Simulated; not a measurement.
# SrHfO3 (model cell, started as cubic perovskite with Hf in the octahedra): phonons and vibrational spectra

Aim: the phonons of SrHfO3 (model cell, started as cubic perovskite with Hf in the octahedra) at a cell relaxed beforehand at this level. After the zone centre comes a 4×4×4 q mesh on a 8×8×8 k mesh.

Calculated with an electronic-structure code; DFT PBEsol, scalar-relativistic, plane waves, PAW; PAW set soft_1.

The structure was built from a prototype and need not be the compound's stable phase.

## 1. Starting point

It takes space group Pm-3m (No. 221, cubic). Conventional cell: a = 4.106 Å, b = 4.106 Å, c = 4.106 Å, α = 90.00°, β = 90.00°, γ = 90.00°. Nearest to Sr lie 12 O at 2.90 Å. Nearest to Hf lie 6 O at 2.05 Å. O has 2 Hf at 2.05 Å and 4 Sr at 2.90 Å nearest. Farther neighbours and most contacts between anions are not listed.

## 2. Modes at Γ

The cell comes from relaxations at this level that are not shown. The zone centre comes first: it holds the modes that light can see, as far as symmetry allows. The response to a homogeneous field gives the Born charges and the dielectric tensor.

Contents of input.yaml:

```yaml
crystal:
  lattice:
    - [4.1062838629, 0.0, 0.0]
    - [0.0, 4.1062838629, 0.0]
    - [0.0, 0.0, 4.1062838629]
  atoms:
    - { symbol: Sr, position: [0.0, 0.0, 0.0] }
    - { symbol: Hf, position: [0.5, 0.5, 0.5] }
    - { symbol: O, position: [0.5, 0.5, 0.0] }
    - { symbol: O, position: [0.5, 0.0, 0.5] }
    - { symbol: O, position: [0.0, 0.5, 0.5] }
kpoints:
  mp_grid: { grid: [8, 8, 8] }
hamiltonian:
  xc: pbesol
  pseudopotentials: { kind: paw, paw: { folder: soft_1 }, xc_functional: pbe }
scf:
  occupations: { method: fixed }
output:
  eigenvalues: true
phonons:
  method: dfpt
  dielectric: true
  rigid_motions: translations
```

On the command line:

```
dft run input.yaml --threads 8 --pin off --max-ram 16384MiB --backend cpu --events-out ev --progress --plain --runs-dir out
```

Numbers of over 12 decimals in the logs are rounded to 6 here.

Log:

```text
Engine: dft, x86_64-unknown-linux-gnu
Pseudopotentials: kind: paw
Pseudopotential: Sr, paw, valence charge 10, recommended cutoff 420 eV (normal), soft_1/Sr.paw
Pseudopotential: Hf, paw, valence charge 26, recommended cutoff 420 eV (normal), soft_1/Hf.paw
Pseudopotential: O, paw, valence charge 6, recommended cutoff 420 eV (normal), soft_1/O.paw
Functional definition: PBEsol
  exchange = pbesol_x
  correlation = pbesol_c
Crystal: 5 atoms, lattice volume = 69.238 Å³
Basis set: ecut = 420 eV, 1357 PW (Γ), exchange–correlation on 60×60×60 points (8 copies of the dense FFT grid, shifted against one another)
Bands: 33, of which v1, the nominal top of the filled ones, is band 27 counted from 1 (26 counted from 0)
Symmetry: 48 space group operations
k-points: 170 of 512 (irreducible under 2 space group operations, time reversal used)
Non-local potential: Sr, projectors of the file, l = 0: 3, l = 1: 2, l = 2: 2
Non-local potential: Hf, projectors of the file, l = 0: 3, l = 1: 2, l = 2: 2, l = 3: 3
Non-local potential: O, projectors of the file, l = 0: 2, l = 1: 2, l = 2: 1
PAW form: soft (Blöchl's): semilocal exchange-correlation on the pseudo side does not see the compensation charge
PAW frozen core: Sr, regenerated for the run's functional, and the local potential with it (the file was generated under x = pbe(κ = 0.804, μ = 0.219515), c = pbe(β = 0.066725))
PAW frozen core: Hf, regenerated for the run's functional, and the local potential with it (the file was generated under x = pbe(κ = 0.804, μ = 0.219515), c = pbe(β = 0.066725))
PAW frozen core: O, regenerated for the run's functional, and the local potential with it (the file was generated under x = pbe(κ = 0.804, μ = 0.219515), c = pbe(β = 0.066725))
PAW one-centre angular grid: Sr, 110 points (default); XC on 64 Gauss nodes
PAW one-centre angular grid: Hf, 590 points (default); XC on 64 Gauss nodes
PAW one-centre angular grid: O, 110 points (default); XC on 64 Gauss nodes
Initial density: superposition of atomic densities (chi_scale 0.1, normalization cell, long waves kept (reshape's long-wave potential 0.00 eV rms))
Initial wavefunctions: pseudopotential atomic-orbital guess
Functional: x = pbesol(κ = 0.804, μ = 0.123457), c = pbesol(β = 0.046)
SCF iter   1: F=—  HF=-20784.020050 eV  |F-HF|=—  |Δ(HF+E_count)|=         —  Δρ=9.19e-2  dr2=4.77e0  ethr=3.10e-3  ⟨swp⟩=5.1  Hψ=21131  notcnv=0  defer=519
preconditioner: auto → Resta (q_TF=auto, 2.618 Å⁻¹)  ε∞=4.7  [insulator: Δε(μ)=2.194 eV  Ē_g=15.449 eV  n_scr=18 (ndim 8)  ℏωp=29.6 eV  f_vac=0.000  ε∞_Penn≈4.7]
SCF iter   2: F=—  HF=-20782.961160 eV  |F-HF|=—  |Δ(HF+E_count)|=    1.06e0  Δρ=3.39e-2  dr2=6.99e-1  ethr=3.10e-3  ⟨swp⟩=2.8  Hψ=12531  notcnv=0  defer=536
SCF iter   3: F=—  HF=-20782.799261 eV  |F-HF|=—  |Δ(HF+E_count)|=   1.62e-1  Δρ=1.88e-2  dr2=2.10e-1  ethr=1.29e-3  ⟨swp⟩=2.0  Hψ=8508  notcnv=0  defer=581
SCF iter   4: F=—  HF=-20782.772925 eV  |F-HF|=—  |Δ(HF+E_count)|=   2.63e-2  Δρ=6.12e-3  dr2=1.36e-2  ethr=3.88e-4  ⟨swp⟩=3.1  Hψ=10671  notcnv=0  defer=639
SCF iter   5: F=—  HF=-20782.779739 eV  |F-HF|=—  |Δ(HF+E_count)|=   6.81e-3  Δρ=2.41e-3  dr2=3.42e-3  ethr=2.51e-5  ⟨swp⟩=2.0  Hψ=9429  notcnv=0  defer=667
SCF iter   6: F=—  HF=-20782.780310 eV  |F-HF|=—  |Δ(HF+E_count)|=   5.71e-4  Δρ=4.07e-4  dr2=1.16e-4  ethr=6.33e-6  ⟨swp⟩=2.2  Hψ=10292  notcnv=0  defer=667
SCF iter   7: F=—  HF=-20782.780470 eV  |F-HF|=—  |Δ(HF+E_count)|=   1.60e-4  Δρ=1.60e-4  dr2=1.90e-5  ethr=2.16e-7  ⟨swp⟩=2.0  Hψ=9930  notcnv=0  defer=604
SCF iter   8: F=—  HF=-20782.780487 eV  |F-HF|=—  |Δ(HF+E_count)|=   1.73e-5  Δρ=5.25e-5  dr2=2.23e-6  ethr=3.52e-8  ⟨swp⟩=2.0  Hψ=9656  notcnv=0  defer=430
SCF iter   9: F=—  HF=-20782.780491 eV  |F-HF|=—  |Δ(HF+E_count)|=   3.85e-6  Δρ=1.11e-5  dr2=1.12e-7  ethr=4.13e-9  ⟨swp⟩=2.3  Hψ=9422  notcnv=0  defer=355
SCF iter  10: F=—  HF=-20782.780491 eV  |F-HF|=—  |Δ(HF+E_count)|=   3.20e-9  Δρ=1.63e-6  dr2=1.35e-9  ethr=2.08e-10  ⟨swp⟩=2.1  Hψ=9054  notcnv=0  defer=356
SCF iter  11: F=-20782.780491 eV  HF=-20782.780491 eV  |F-HF|=7.28e-12  |Δ(HF+E_count)|=  6.40e-10  Δρ=2.50e-7  dr2=3.08e-11  ethr=1.00e-12  ⟨swp⟩=15.6  Hψ=47149  notcnv=0
SCF 1 converged in 11 iterations: F = -20782.780491 eV  dr2 = 3.08e-11
  greatest PAW one-centre occupation: 0.999 electrons in one spin orbital (limit 2), on the Hf atom at site 1 (counted from 0), in its partial waves of l = 0
DFPT response loops at Γ: preconditioner auto → none (the input reference at scf.mixing.eps_inf says where Resta's filter doesn't serve); β = 0.50; Broyden in place of MSR1
SCF converged after 11 iterations
Free energy (F): -20782.780491 eV
Harris-Foulkes:  -20782.780491 eV  (|F-HF|=7.28e-12)
Internal energy: -20782.780491 eV  (E = F + TS)
E sigma→0 (E₀):  -20782.780491 eV
Fermi energy:    10.345007 eV
--- Per-component energies (eV) ---
  E_band       = -152.105886
  E_kinetic    = 1145.111531
  E_local      = -9516.764085  (includes V_loc(G=0)·N_el)
  E_nonlocal   = 464.287287
  E_hartree    = 4341.767209
  E_xc         = -651.961654
  E_vxc        = -684.173439  (∫ρ·V_xc dr)
  E_paw        = -10692.053359  (= ΣΔE_a)
  E_vpaw       = -244.103961  (= ΣTr[D̂ρ^β])
  E_aug_tail   = 0.002306  (compensation charges beyond the density's cutoff)
  E_ewald      = -5874.660994
  E_core_change = 1.491268  (= ΣΔE_core)
  E_smearing   = -0.000000  (= −TS)
  E_closure    = -0.000000  (closes the sum)
  Σ components = -20782.780491   (vs F -20782.780491, Δ=0.00e0)
--- Band table (eV; the first three rows and the last of 170) ---
  k-point 0: bands = [... 23 lower, 9.3642, 10.1688, 10.1688, 10.1688, 14.0688, 14.0688, 14.0688, 14.9098, ... 2 higher]
  k-point 1: bands = [... 23 lower, 9.2507, 9.6536, 10.1140, 10.1140, 14.1370, 14.4582, 14.4582, 15.2569, ... 2 higher]
  k-point 2: bands = [... 23 lower, 8.8338, 9.0007, 10.0326, 10.0326, 14.3197, 15.3858, 15.3858, 15.9445, ... 2 higher]
  k-point 169: bands = [... 23 lower, 6.8128, 10.3450, 10.3450, 10.3450, 16.5496, 16.5496, 16.5496, 18.6046, ... 2 higher]
--- Phonons (Γ-DFPT): 4 representative perturbations + reference, on 170 of 512 k-points (Σ response iterations 15) ---
  k mesh reduced under 2 symmetry operations, with k and −k counted as one. Each operation leaves every solved perturbation unchanged. A smaller set is not considered because the run solves the response to a homogeneous field
  ASR residual: 8.498e-5 → 0.000e0 eV/Å²; symmetrization residual: 2.748e-5 eV/Å²
  ASR residual per site (eV/Å²): 4.29e-5 8.50e-5 6.05e-5 6.05e-5 6.05e-5
  Γ frequencies (cm⁻¹): -58.74 -58.74 -58.74 0.00 0.00 0.00 120.15 120.15 120.15 179.47 179.47 179.47 587.68 587.68 587.68
  ε∞ (high-frequency dielectric tensor):
        4.471603     0.000000     0.000000
        0.000000     4.471603     0.000000
        0.000000     0.000000     4.471603
  softest optical mode at Γ: -58.74 cm⁻¹; the repairs (sum rule, projections) moved no ω² at Γ by more than (2.83 cm⁻¹)²
  Born effective charges Z* (e; rows j = field, columns β = displacement):
    site 0:
         2.58945    0.00000    0.00000
         0.00000    2.58945    0.00000
         0.00000    0.00000    2.58945
    site 1:
         5.76729    0.00000    0.00000
         0.00000    5.76729    0.00000
         0.00000    0.00000    5.76729
    site 2:
        -1.85668    0.00000    0.00000
         0.00000   -1.85668    0.00000
         0.00000    0.00000   -4.64338
    site 3:
        -1.85668    0.00000    0.00000
        -0.00000   -4.64338    0.00000
         0.00000    0.00000   -1.85668
    site 4:
        -4.64338    0.00000    0.00000
        -0.00000   -1.85668    0.00000
         0.00000    0.00000   -1.85668
  Z* charge neutrality: 5.044e-5 e pre-enforcement
  k-mesh period / interband length: 32.9 Å / 1.59 Å = 20.67 at k = (0.0000, 0.0000, 0.0000), direct gap 3.900 eV — 14 or more, which is no proof of convergence
  optical modes at Γ without the LO–TO term, one row a degenerate level:
      ω (cm⁻¹)  modes    IR ((D/Å)²/amu)
        -58.74      3            39.8076
        120.15      3             0.0000
        179.47      3            36.2254
        587.68      3            65.2614
  optical modes at Γ + LO–TO along q̂ = [1.0000, 0.0000, 0.0000]:
      ω (cm⁻¹)  modes    IR ((D/Å)²/amu)
        -58.74      2            26.5384
        112.27      1             0.2536
        120.15      3             0.0000
        179.47      2            24.1503
        348.11      1             7.4916
        587.68      2            43.5076
        751.53      1            39.3528
  optical modes at Γ + LO–TO along q̂ = [0.0000, 1.0000, 0.0000]:
      ω (cm⁻¹)  modes    IR ((D/Å)²/amu)
        -58.74      2            26.5384
        112.27      1             0.2536
        120.15      3             0.0000
        179.47      2            24.1503
        348.11      1             7.4916
        587.68      2            43.5076
        751.53      1            39.3528
  optical modes at Γ + LO–TO along q̂ = [0.0000, 0.0000, 1.0000]:
      ω (cm⁻¹)  modes    IR ((D/Å)²/amu)
        -58.74      2            26.5384
        112.27      1             0.2536
        120.15      3             0.0000
        179.47      2            24.1503
        348.11      1             7.4916
        587.68      2            43.5076
        751.53      1            39.3528
```

Elapsed: 58 s, on 8 threads of Intel Xeon at 2.70GHz, shared host; peak memory 1.8 GiB.

In the SCF lines HF is the Harris–Foulkes energy and dr2 the Hartree energy of the density residual, in eV; the loop may stop once dr2 is under the threshold and the program's other checks hold. Hψ counts applications of the Hamiltonian.

This step gave:

| Property | Result |
| --- | --- |
| gap on the k-mesh | 3.724 eV |
| volume per atom | 13.85 Å³ |
| sum-rule residual before enforcement | 8.50e-5 eV/Å² |
| miss of the charge sum rule | 5.04e-5 e |
| point group | m-3m |
| highest optical mode at the zone centre (no LO-TO term) | 587.7 cm⁻¹ |
| lowest optical zone-centre mode | -58.74 cm⁻¹ |
| mean high-frequency dielectric constant | 4.472 |
| largest Born charge (third of the trace) | 5.767 e |
| top of the zone-centre spectrum with the field | 751.5 cm⁻¹ |

Without the LO-TO term. Patterns of degenerate modes are one choice out of their space. The modes at Γ (shares of kinetic energy by element, %) (negative means imaginary):

```tsv
mode	frequency (cm⁻¹)	symmetry	Sr %	Hf %	O %
1	-58.7	T1u	54	4	43
2	-58.7	T1u	54	4	43
3	-58.7	T1u	54	4	43
4	0.0	acoustic	28	57	15
5	0.0	acoustic	28	57	15
6	0.0	acoustic	28	57	15
7	120.2	T2u	0	0	100
8	120.2	T2u	0	0	100
9	120.2	T2u	0	0	100
10	179.5	T1u	18	38	44
11	179.5	T1u	18	38	44
12	179.5	T1u	18	38	44
13	587.7	T1u	0	2	98
14	587.7	T1u	0	2	98
15	587.7	T1u	0	2	98
```

Displacements in mode 2 (-58.7 cm⁻¹), the largest set to 1:
```
Sr1  0.71  0.42  0.09
Hf2 -0.13 -0.08 -0.02
O3  -1.00 -0.59 -0.05
O4  -1.00 -0.26 -0.12
O5  -0.45 -0.59 -0.12
```

Displacements in mode 10 (179.5 cm⁻¹), the largest set to 1:
```
Sr1 -0.40  0.03 -0.06
Hf2  0.40 -0.03  0.06
O3  -1.00  0.07 -0.04
O4  -1.00  0.02 -0.14
O5  -0.28  0.07 -0.14
```

Optical modes at the zone centre, without and with the macroscopic field of the longitudinal modes; each column is sorted by frequency, so a row need not hold one and the same mode. Modes with and without the field, by row:

```tsv
rank among optical modes	no field (cm⁻¹)	q along (1, 0, 0) (cm⁻¹)
1	-58.7	-58.7
2	-58.7	-58.7
3	-58.7	112.3
4	120.2	120.2
5	120.2	120.2
6	120.2	120.2
7	179.5	179.5
8	179.5	179.5
9	179.5	348.1
10	587.7	587.7
11	587.7	587.7
12	587.7	751.5
```

Born charge (rows field, columns displacement) (e), principal values of the symmetric part by kind of site:

```tsv
atom	atoms with these values	low	middle	high	mean
Sr1	1	2.59	2.59	2.59	2.59
Hf2	1	5.77	5.77	5.77	5.77
O3	3	-4.64	-1.86	-1.86	-2.79
```

In full for Hf2:

```
5.77 0.00 0.00
0.00 5.77 0.00
0.00 0.00 5.77
```

High-frequency dielectric tensor:

```
4.47 0.00 0.00
0.00 4.47 0.00
0.00 0.00 4.47
```

Transverse modes; imaginary modes are left out. Lines of the infrared spectrum (strongest = 100):

```tsv
position (cm⁻¹)	label	relative intensity
120	T2u	0.0
180	T1u	56
588	T1u	100
```

Before it was imposed, the acoustic sum rule was missed by 8.5e-5 eV/Å² and the charge sum rule by 5.0e-5 e. Small misses are needed for a sound result but don't prove that mesh and cutoff are converged. The lowest optical mode is imaginary, 58.7i cm⁻¹, so the energy falls along it.

(Continued in part 2 of 2.)

[Logs are printed without paths, hosts, clocks, repeated set-up lines and the standing remarks that a program may print on its own settings, such as how far it seeks lower states.]

[Hosts, paths, dates, database ids (printed as entryN), source tags and the programs' standing remarks are cut or masked in the printed files.]
